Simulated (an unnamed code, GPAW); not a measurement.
**YCl3 bilayer, AB: simulated STM images**

Aim: Tersoff-Hamann images of YCl3 bilayer, AB at several biases.

Program: GPAW 26.7.0 and the unnamed code. Level of theory: unnamed-code plane waves; layer without images along its normal, relaxation of atoms and in-plane cell, with D3(BJ) dispersion; PAW set soft_1, in the first sound run; inputs show where later runs differ. Results are calculated unless marked as measured.

## Step 1: The structure

The cell holds 16 atoms: 12 Cl and 4 Y. Cell: a = 7.168 Å, b = 7.168 Å, c = 23.637 Å, α = 90.0°, β = 90.0°, γ = 120.0°. Regions: layer 1: YCl3, 8 atoms (6 Cl and 2 Y); layer 2: YCl3, 8 atoms (6 Cl and 2 Y). Vacuum lies along c.

Structure file:

```xyz
16
Lattice="7.1675 0.0000 0.0000 -3.5838 6.2072 0.0000 0.0000 0.0000 23.6368" Properties=species:S:1:pos:R:3
Cl    4.5872    0.0000    7.0000
Cl   -2.2936    3.9726    7.0000
Cl    1.2902    2.2346    7.0000
Y     0.0000    4.1382    8.6342
Y     3.5838    2.0691    8.6342
Cl    2.5803    0.0000   10.2684
Cl   -1.2902    2.2346   10.2684
Cl    2.2936    3.9726   10.2684
Cl    1.0035    2.0691   13.3684
Cl    1.2902    6.0417   13.3684
Cl   -2.2936    4.3037   13.3684
Y     0.0000    0.0000   15.0026
Y     0.0000    4.1382   15.0026
Cl   -1.0034    2.0691   16.6368
Cl    2.2936    4.3037   16.6368
Cl   -1.2901    6.0417   16.6368
```

## Step 2: Relaxing the atoms

The atoms are relaxed first, since the surface dipole, and with it the work function, follows the positions of the outer layers.

File input.yaml:

```yaml
crystal:
  lattice:
    - [7.1675, 0.0, 0.0]
    - [-3.58375, 6.2072370816, 0.0]
    - [0.0, 0.0, 23.6367599991]
  atoms:
    - { symbol: Cl, position: [0.64, 0.0, 0.29614888] }
    - { symbol: Cl, position: [0.0, 0.64, 0.29614888] }
    - { symbol: Cl, position: [0.36, 0.36, 0.29614888] }
    - { symbol: "Y", position: [0.3333333333, 0.6666666667, 0.3652865282] }
    - { symbol: "Y", position: [0.6666666667, 0.3333333333, 0.3652865282] }
    - { symbol: Cl, position: [0.36, 0.0, 0.4344241766] }
    - { symbol: Cl, position: [0.0, 0.36, 0.4344241766] }
    - { symbol: Cl, position: [0.64, 0.64, 0.4344241766] }
    - { symbol: Cl, position: [0.3066666667, 0.3333333333, 0.5655758234] }
    - { symbol: Cl, position: [0.6666666667, 0.9733333333, 0.5655758234] }
    - { symbol: Cl, position: [0.0266666667, 0.6933333333, 0.5655758234] }
    - { symbol: "Y", position: [0.0, 0.0, 0.6347134718] }
    - { symbol: "Y", position: [0.3333333333, 0.6666666667, 0.6347134718] }
    - { symbol: Cl, position: [0.0266666667, 0.3333333333, 0.70385112] }
    - { symbol: Cl, position: [0.6666666667, 0.6933333333, 0.70385112] }
    - { symbol: Cl, position: [0.3066666667, 0.9733333333, 0.70385112] }
  periodic: [true, true, false]
kpoints:
  mp_grid: { grid: [6, 6, 1] }
hamiltonian:
  xc: pbe
  dispersion: d3bj
  pseudopotentials: { kind: paw, paw: { folder: soft_1 } }
scf:
  occupations: { method: fermi_dirac, width: 0.05 }
relax:
  f_tol: 0.01
  max_steps: 90
  cell: {}
```

Started as:

```
$ dft run input.yaml --threads 4 --pin off --max-ram 8192MiB --backend cpu --events-out ev --progress --plain --runs-dir out
```

Numbers of over 12 decimals in the logs are rounded to 6 here.

The program printed:

```text
Warning: crystal.periodic: the lattice vector that does not repeat stood 0.000° off the slab's normal, 23.637 Å along it as the deck builds it. The run solves the slab on a vector along the normal, 43.074 Å long, with every atom where it was (on the deck's vector they left 14.00 Å outside them, and the widest stretch free of ions among them is 3.10 Å). A fractional position that the run reports is one of the run's ce [...]
crystal.periodic: the lattice vector that does not repeat stood 0.000° off the slab's normal, 23.637 Å along it as the deck builds it. The run solves the slab on a vector along the normal, 43.074 Å long, with every atom where it was (on the deck's vector they left 14.00 Å outside them, and the widest stretch free of ions among them is 3.10 Å). A fractional position that the run reports is one of the run's cell, which [...]
Engine: dft, aarch64-unknown-linux-gnu
Pseudopotentials: kind: paw
Pseudopotential: Cl, paw, valence charge 7, recommended cutoff 420 eV (normal), soft_1/Cl.paw
Pseudopotential: Y, paw, valence charge 11, recommended cutoff 420 eV (normal), soft_1/Y.paw
Functional definition: PBE
  parameter kappa = 0.804
  parameter beta = 0.066725
  exchange = pbe_x(kappa = kappa, mu = beta*pi^2/3)
  correlation = pbe_c(beta = beta)
Crystal: 16 atoms, lattice volume = 1916.357 Å³
Basis set: ecut = 420 eV, 37301 PW (Γ), exchange–correlation on 96×96×576 points (8 copies of the dense FFT grid, shifted against one another)
Bands: 80, of which v1, the nominal top of the filled ones, is band 64 counted from 1 (63 counted from 0)
Symmetry: 6 space group operations
Space group: P-3 (ITA 147), of the structure as read, at distance tolerance 1.2e-4 Å
k-points: 8 of 36
Non-local potential: Cl, projectors of the file, l = 0: 2, l = 1: 2, l = 2: 1
Non-local potential: Y, projectors of the file, l = 0: 3, l = 1: 2, l = 2: 2, l = 3: 1
PAW form: soft (Blöchl's): semilocal exchange-correlation on the pseudo side does not see the compensation charge
PAW one-centre angular grid: Cl, 110 points (default); XC on 64 Gauss nodes
PAW one-centre angular grid: Y, 590 points (default); XC on 64 Gauss nodes
Initial density: superposition of atomic densities (neutral atoms: chi_scale 0, normalization atom)
Initial wavefunctions: pseudopotential atomic-orbital guess
Functional: x = pbe(κ = 0.804, μ = 0.219515), c = pbe(β = 0.066725)
SCF iter   1: F=—  HF=-28389.389301 eV  |F-HF|=—  |Δ(HF+E_count)|=         —  Δρ=1.66e-2  dr2=1.20e1  ethr=3.10e-3  ⟨swp⟩=8.6  Hψ=3162  notcnv=0
preconditioner: auto → Resta (q_TF=auto, 1.738 Å⁻¹)  ε∞=1.7  [insulator: Δε(μ)=5.681 eV  Ē_g=10.252 eV  σ=0.050 eV  W_gap=1.00  n_scr=136 (ndim 8)  ℏωp=8.3 eV  f_vac=0.695  D(μ)=0.00/eV (n_scr^D=0)  ε∞_Penn≈1.7  vacuum switching on, ρ_ref=7.6e-3 e/Å³]
SCF iter   2: F=—  HF=-28385.983934 eV  |F-HF|=—  |Δ(HF+E_count)|=    3.41e0  Δρ=7.16e-3  dr2=8.77e-1  ethr=3.10e-3  ⟨swp⟩=4.1  Hψ=1444  notcnv=0  defer=74
SCF iter   3: F=—  HF=-28385.942830 eV  |F-HF|=—  |Δ(HF+E_count)|=   4.11e-2  Δρ=3.43e-3  dr2=1.82e-1  ethr=6.85e-4  ⟨swp⟩=2.9  Hψ=1204  notcnv=0  defer=74
SCF iter   4: F=—  HF=-28385.996939 eV  |F-HF|=—  |Δ(HF+E_count)|=   5.41e-2  Δρ=7.26e-4  dr2=1.13e-2  ethr=1.42e-4  ⟨swp⟩=3.0  Hψ=1019  notcnv=0  defer=74
SCF iter   5: F=—  HF=-28386.002181 eV  |F-HF|=—  |Δ(HF+E_count)|=   5.24e-3  Δρ=1.52e-4  dr2=4.06e-4  ethr=8.81e-6  ⟨swp⟩=3.1  Hψ=1298  notcnv=0  defer=74
SCF iter   6: F=—  HF=-28386.002621 eV  |F-HF|=—  |Δ(HF+E_count)|=   4.40e-4  Δρ=3.01e-5  dr2=2.19e-5  ethr=3.17e-7  ⟨swp⟩=2.6  Hψ=1181  notcnv=0  defer=74
SCF iter   7: F=—  HF=-28386.003240 eV  |F-HF|=—  |Δ(HF+E_count)|=   6.19e-4  Δρ=1.40e-5  dr2=1.38e-5  ethr=1.71e-8  ⟨swp⟩=3.1  Hψ=1345  notcnv=0  defer=74
SCF iter   8: F=—  HF=-28386.003237 eV  |F-HF|=—  |Δ(HF+E_count)|=   2.63e-6  Δρ=4.36e-6  dr2=5.09e-7  ethr=1.08e-8  ⟨swp⟩=2.1  Hψ=839  notcnv=0  defer=74
SCF iter   9: F=-28386.003238 eV  HF=-28386.003237 eV  |F-HF|=2.49e-8  |Δ(HF+E_count)|=   7.49e-8  Δρ=1.40e-6  dr2=3.84e-8  ethr=7.81e-11  ⟨swp⟩=6.5  Hψ=2872  notcnv=0
SCF 1 converged in 9 iterations: F = -28386.003238 eV  dr2 = 3.84e-8
  greatest PAW one-centre occupation: 0.993 electrons in one spin orbital (limit 2), on the Y atom at site 11 (counted from 0), in its partial waves of l = 0
relax step   1: F+E_penalty+E_count = -28386.00323751 eV  Δ(F+E_penalty+E_count) = +0.000e0 eV  max|allowed force component| = 1.139e0 eV/Å  Δτ_max = 0.0000 Å  P = -7.029 N/m  Ω = 1916.357 Å³  fix = [c, alpha, beta]  reactions: c -0.000 N/m  (9 SCF iters, dr2 threshold 1.00e-7 eV, accepted)
Crystal: 16 atoms, lattice volume = 1861.912 Å³
Basis set: ecut = 420 eV, 36389 PW (Γ), exchange–correlation on 96×96×576 points (8 copies of the dense FFT grid, shifted against one another)
Initial density: handed on by an earlier stage of this run
Initial wavefunctions: those handed on with the density
iter 1 solved again at ethr=1.41e-3 eV; its pass at ethr=3.10e-3 eV (dr2=1.80e0 eV) is discarded
SCF iter   1: F=—  HF=-28388.604595 eV  |F-HF|=—  |Δ(HF+E_count)|=         —  Δρ=5.48e-3  dr2=2.02e0  ethr=1.41e-3  ⟨swp⟩=1.8  Hψ=3685  notcnv=0  defer=1
preconditioner: auto → Resta (q_TF=auto, 1.746 Å⁻¹)  ε∞=1.8  [insulator: Δε(μ)=4.632 eV  Ē_g=9.329 eV  σ=0.050 eV  W_gap=1.00  n_scr=136 (ndim 8)  ℏωp=8.4 eV  f_vac=0.711  D(μ)=0.00/eV (n_scr^D=0)  ε∞_Penn≈1.8  vacuum switching on, ρ_ref=6.3e-3 e/Å³]
SCF iter   2: F=—  HF=-28388.041253 eV  |F-HF|=—  |Δ(HF+E_count)|=   5.63e-1  Δρ=1.90e-3  dr2=7.81e-2  ethr=1.41e-3  ⟨swp⟩=4.4  Hψ=1790  notcnv=0  defer=34
SCF iter   3: F=—  HF=-28388.029825 eV  |F-HF|=—  |Δ(HF+E_count)|=   1.14e-2  Δρ=8.96e-4  dr2=1.19e-2  ethr=6.10e-5  ⟨swp⟩=3.0  Hψ=1267  notcnv=0  defer=47
SCF iter   4: F=—  HF=-28388.027385 eV  |F-HF|=—  |Δ(HF+E_count)|=   2.44e-3  Δρ=2.09e-4  dr2=1.57e-3  ethr=9.29e-6  ⟨swp⟩=3.0  Hψ=1346  notcnv=0  defer=47
SCF iter   5: F=—  HF=-28388.027810 eV  |F-HF|=—  |Δ(HF+E_count)|=   4.25e-4  Δρ=6.80e-5  dr2=8.63e-5  ethr=1.22e-6  ⟨swp⟩=2.4  Hψ=996  notcnv=0  defer=47
SCF iter   6: F=—  HF=-28388.027828 eV  |F-HF|=—  |Δ(HF+E_count)|=   1.84e-5  Δρ=1.87e-5  dr2=1.15e-5  ethr=6.74e-8  ⟨swp⟩=3.1  Hψ=1385  notcnv=0  defer=47
SCF iter   7: F=-28388.027827 eV  HF=-28388.027828 eV  |F-HF|=5.57e-7  |Δ(HF+E_count)|=   6.50e-7  Δρ=5.53e-6  dr2=8.64e-7  ethr=1.25e-9  ⟨swp⟩=6.1  Hψ=2777  notcnv=0
SCF 2 converged in 7 iterations: F = -28388.027827 eV  dr2 = 8.64e-7
[...]
SCF iter   7: F=-28388.176968 eV  HF=-28388.176968 eV  |F-HF|=1.19e-7  |Δ(HF+E_count)|=   1.86e-7  Δρ=3.75e-6  dr2=2.85e-7  ethr=1.25e-9  ⟨swp⟩=6.0  Hψ=2679  notcnv=0
SCF 3 converged in 7 iterations: F = -28388.176968 eV  dr2 = 2.85e-7
  greatest PAW one-centre occupation: 0.993 electrons in one spin orbital (limit 2), on the Y atom at site 12 (counted from 0), in its partial waves of l = 0
relax step   3: F+E_penalty+E_count = -28388.17696768 eV  Δ(F+E_penalty+E_count) = -1.491e-1 eV  max|allowed force component| = 4.342e-2 eV/Å  Δτ_max = 0.1948 Å  P = -0.285 N/m  Ω = 1790.902 Å³  energy of the carried Pulay correction = +5.857e-4 eV  fix = [c, alpha, beta]  reactions: c -0.000 N/m  (7 SCF iters, dr2 threshold 1.60e-6 eV, accepted)
[...]
relax step   4: F+E_penalty+E_count = -28388.19424600 eV  Δ(F+E_penalty+E_count) = -1.728e-2 eV  max|allowed force component| = 2.797e-2 eV/Å  Δτ_max = 0.0538 Å  P = -0.025 N/m  Ω = 1759.824 Å³  energy of the carried Pulay correction = +7.370e-4 eV  fix = [c, alpha, beta]  reactions: c -0.000 N/m  (7 SCF iters, dr2 threshold 1.18e-7 eV, accepted)
[...]
relax step   5: F+E_penalty+E_count = -28388.20127371 eV  Δ(F+E_penalty+E_count) = -7.028e-3 eV  max|allowed force component| = 8.907e-3 eV/Å  Δτ_max = 0.0489 Å  P = +0.018 N/m  Ω = 1750.750 Å³  energy of the carried Pulay correction = +7.817e-4 eV  fix = [c, alpha, beta]  reactions: c +0.000 N/m  (7 SCF iters, dr2 threshold 4.89e-8 eV, accepted)
Initial wavefunctions: pseudopotential atomic-orbital guess (no wavefunctions were taken with the density)
iter 1 solved again at ethr=5.87e-7 eV; its pass at ethr=3.10e-3 eV (dr2=7.51e-4 eV) is discarded
SCF iter   1: F=—  HF=-28388.200420 eV  |F-HF|=—  |Δ(HF+E_count)|=         —  Δρ=1.79e-5  dr2=1.18e-6  ethr=5.87e-7  ⟨swp⟩=5.0  Hψ=6217  notcnv=0
eigensolver tolerance schedule: the retry pair's looser diagonalisation over-reported the residual by 633.33 of it (diagonalisation noise at 0.14 of the residual, at the tolerance the schedule requests for it); recorded, not acted on — ethr = c·dr2/N_el stays at c = 1.0e-1
preconditioner: auto → Resta (q_TF=auto, 1.764 Å⁻¹)  ε∞=1.8  [insulator: Δε(μ)=4.909 eV  Ē_g=9.855 eV  σ=0.050 eV  W_gap=1.00  n_scr=138 (ndim 8)  ℏωp=8.7 eV  f_vac=0.715  D(μ)=0.00/eV (n_scr^D=0)  ε∞_Penn≈1.8  vacuum switching on, ρ_ref=7.0e-3 e/Å³]
SCF iter   2: F=—  HF=-28388.200467 eV  |F-HF|=—  |Δ(HF+E_count)|=   4.65e-5  Δρ=9.95e-6  dr2=9.29e-7  ethr=9.25e-10  ⟨swp⟩=4.1  Hψ=1907  notcnv=0
SCF iter   3: F=—  HF=-28388.200467 eV  |F-HF|=—  |Δ(HF+E_count)|=   3.82e-8  Δρ=6.69e-6  dr2=1.30e-7  ethr=7.26e-10  ⟨swp⟩=2.6  Hψ=935  notcnv=0
SCF iter   4: F=—  HF=-28388.200467 eV  |F-HF|=—  |Δ(HF+E_count)|=   3.01e-7  Δρ=1.32e-6  dr2=5.86e-8  ethr=1.02e-10  ⟨swp⟩=3.1  Hψ=1356  notcnv=0
SCF iter   5: F=—  HF=-28388.200467 eV  |F-HF|=—  |Δ(HF+E_count)|=   1.11e-8  Δρ=7.38e-7  dr2=1.81e-8  ethr=4.58e-11  ⟨swp⟩=1.9  Hψ=892  notcnv=0
SCF iter   6: F=—  HF=-28388.200467 eV  |F-HF|=—  |Δ(HF+E_count)|=   4.32e-9  Δρ=2.90e-7  dr2=2.82e-9  ethr=1.42e-11  ⟨swp⟩=2.8  Hψ=1054  notcnv=0
SCF iter   7: F=—  HF=-28388.200467 eV  |F-HF|=—  |Δ(HF+E_count)|=  1.60e-10  Δρ=7.41e-8  dr2=1.84e-10  ethr=2.21e-12  ⟨swp⟩=2.6  Hψ=1134  notcnv=0
SCF iter   8: F=-28388.200467 eV  HF=-28388.200467 eV  |F-HF|=3.20e-10  |Δ(HF+E_count)|=  8.37e-11  Δρ=1.88e-8  dr2=8.58e-12  ethr=1.00e-12  ⟨swp⟩=5.5  Hψ=3141  notcnv=0
SCF 6 converged in 8 iterations: F = -28388.200467 eV  dr2 = 8.58e-12
relax step   6: F+E_penalty+E_count = -28388.20046717 eV  Δ(F+E_penalty+E_count) = +8.065e-4 eV  max|allowed force component| = 8.936e-3 eV/Å  Δτ_max = 0.0000 Å  P = +0.018 N/m  Ω = 1750.750 Å³  fix = [c, alpha, beta]  reactions: c +0.000 N/m  stress off target by 1.81e-2 N/m on what of the cell is left free  SCF on the basis re-selected at this cell (its energy is not comparable with the rows above)  (8 SCF iters)
basis re-selected at this cell: Δ(F+E_penalty+E_count) = +8.065e-4 eV, ΔP = -0.000 N/m vs the last step (what re-selecting the basis moved, of the pressure what is left beyond the Pulay correction that the steps carried, after the strain that the cell walked since its last selection, with what the two solves' SCF thresholds leave and, on support functions, any second-order correction that the steps lacked; it is no m [...]
SCF converged after 8 iterations
Free energy (F): -28388.200467 eV
Harris-Foulkes:  -28388.200467 eV  (|F-HF|=3.20e-10)
Internal energy: -28388.200467 eV  (E = F + TS)
E sigma→0 (E₀):  -28388.200467 eV
Fermi energy:    -5.820218 eV
--- Per-component energies (eV) ---
  E_band       = -2247.115631
  E_kinetic    = 3097.513280
  E_local      = -262745.712627  (includes V_loc(G=0)·N_el)
  E_nonlocal   = 476.374966
  E_hartree    = 129668.434936
  E_xc         = -2010.740600
  E_vxc        = -2227.728108  (∫ρ·V_xc dr)
  E_paw        = -19170.570851  (= ΣΔE_a)
  E_vpaw       = -184.434455  (= ΣTr[D̂ρ^β])
  E_aug_tail   = 0.001373  (compensation charges beyond the density's cutoff)
  E_ewald      = 122299.041528
  E_disp       = -2.542472  (pairwise vdW)
  E_smearing   = -0.000000  (= −TS)
  E_closure    = 0.000000  (closes the sum)
  Σ components = -28388.200467   (vs F -28388.200467, Δ=0.00e0)
--- Forces (eV/Å), atoms counted from 1 ---
  atom   1  Cl     0.00789846     0.00419214    -0.00230634
  atom   2  Cl    -0.00757973     0.00474420    -0.00230634
  atom   3  Cl    -0.00031873    -0.00893634    -0.00230634
  atom   4  Y      0.00000000    -0.00000000    -0.00440349
  atom   5  Y      0.00000000     0.00000000    -0.00773503
  atom   6  Cl    -0.00434551    -0.00385727     0.00379012
  atom   7  Cl     0.00551325    -0.00183469     0.00379012
  atom   8  Cl    -0.00116774     0.00569196     0.00379012
  atom   9  Cl     0.00434551     0.00385727    -0.00379012
  atom  10  Cl    -0.00551325     0.00183469    -0.00379012
  atom  11  Cl     0.00116774    -0.00569196    -0.00379012
  atom  12  Y     -0.00000000    -0.00000000     0.00773503
  atom  13  Y      0.00000000     0.00000000     0.00440349
  atom  14  Cl    -0.00789846    -0.00419214     0.00230634
  atom  15  Cl     0.00757973    -0.00474420     0.00230634
  atom  16  Cl     0.00031873     0.00893634     0.00230634
  max |Σ_I F_I| component: 5.53e-18 eV/Å
--- 2D stress c σ (N/m, compression-positive) ---
        0.018099      -0.000000      -0.000000
        0.000000       0.018099       0.000000
       -0.000000       0.000000       0.000000
  P = ½ c Tr σ = 0.0181 N/m
--- Relaxed structure (5 steps of the walk, 5 accepted, 1 SCFs on fresh bases) ---
  F+E_penalty+E_count = -28388.20046717 eV   max|allowed force component| = 8.936e-3 eV/Å   (the final SCF, on the basis selected at the relaxed cell)
  cell:  # Å, volume = 1750.7495 Å³
    - [6.850804, 1.4335794105348445e-18, 0]
    - [-3.425402, 5.932970, 0]
    - [0, 0, 43.073520]
  atoms:
    - { symbol: Cl, position: [0.635163, -0.00040111, 0.170513] }
    - { symbol: Cl, position: [0.00040111, 0.635564, 0.170513] }
    - { symbol: Cl, position: [0.364436, 0.364837, 0.170513] }
    - { symbol: Y, position: [0.333333, 0.666667, 0.205155] }
    - { symbol: Y, position: [0.666667, 0.333333, 0.205053] }
    - { symbol: Cl, position: [0.360647, 0.000510722, 0.239263] }
    - { symbol: Cl, position: [-0.000510722, 0.360137, 0.239263] }
    - { symbol: Cl, position: [0.639863, 0.639353, 0.239263] }
    - { symbol: Cl, position: [0.306019, 0.332823, 0.309491] }
    - { symbol: Cl, position: [0.667177, 0.973197, 0.309491] }
    - { symbol: Cl, position: [0.026803, 0.693981, 0.309491] }
    - { symbol: Y, position: [-7.135520921954153e-17, -4.2874697426468025e-17, 0.343701] }
    - { symbol: Y, position: [0.333333, 0.666667, 0.343599] }
    - { symbol: Cl, position: [0.031504, 0.333734, 0.378241] }
    - { symbol: Cl, position: [0.666266, 0.697769, 0.378241] }
    - { symbol: Cl, position: [0.302231, 0.968496, 0.378241] }
```

Elapsed: 1.7 min, on 4 threads of Arm Neoverse V2, shared host; peak memory 3.5 GiB.

Relaxation path:

```
step  energy less that of the first step (eV)  largest force component (eV/Å)  volume (Å³)
   1                                   0.0000                          1.1394      1916.36
   2                                  -2.0246                          0.0352      1861.91
   3                                  -2.1737                          0.0434      1790.90
   4                                  -2.1910                          0.0280      1759.82
   5                                  -2.1980                          0.0089      1750.75
  6*                                  -2.1972                          0.0089      1750.75
```

Relaxation steps marked * repeat the geometry before them on a plane-wave basis chosen anew for their cell, so energy and pressure can jump there.

The run keeps the 6 symmetry operations that it works with, so distortions that break them were not tested.

```
cell as run  before  after  change
      a (Å)   7.168  6.851  -4.4 %
      b (Å)   7.168  6.851  -4.4 %
```

The atoms that moved most (Å, along periodic axes as changes of fractional coordinates times the final cell, across vacuum about the mean position):

```
atom      dx      dy      dz  length
Cl15  -0.018   0.026  -0.345   0.346
 Cl2   0.018  -0.026   0.345   0.346
 Cl3   0.014   0.029   0.345   0.346
Cl16  -0.014  -0.029  -0.345   0.346
 Cl1  -0.032  -0.002   0.345   0.346
Cl14   0.032   0.002  -0.345   0.346
  Y4   0.000   0.000   0.203   0.203
 Y13   0.000   0.000  -0.203   0.203
```

Numbers from this step:

| Item | Value |
| --- | --- |
| free energy | -28388.2005 eV |
| gap by band count | 4.909 eV |
| symmetry operations | 6 |

The relaxation lowered the energy of the cell by 2.20 eV.

(Part 1 of 3 ends here.)

[Logs are printed without paths, hosts, clocks, repeated set-up lines and the standing remarks that a program may print on its own settings, such as how far it seeks lower states.]

[Hosts, paths, dates, database ids (printed as entryN), source tags and the programs' standing remarks are cut or masked in the printed files.]
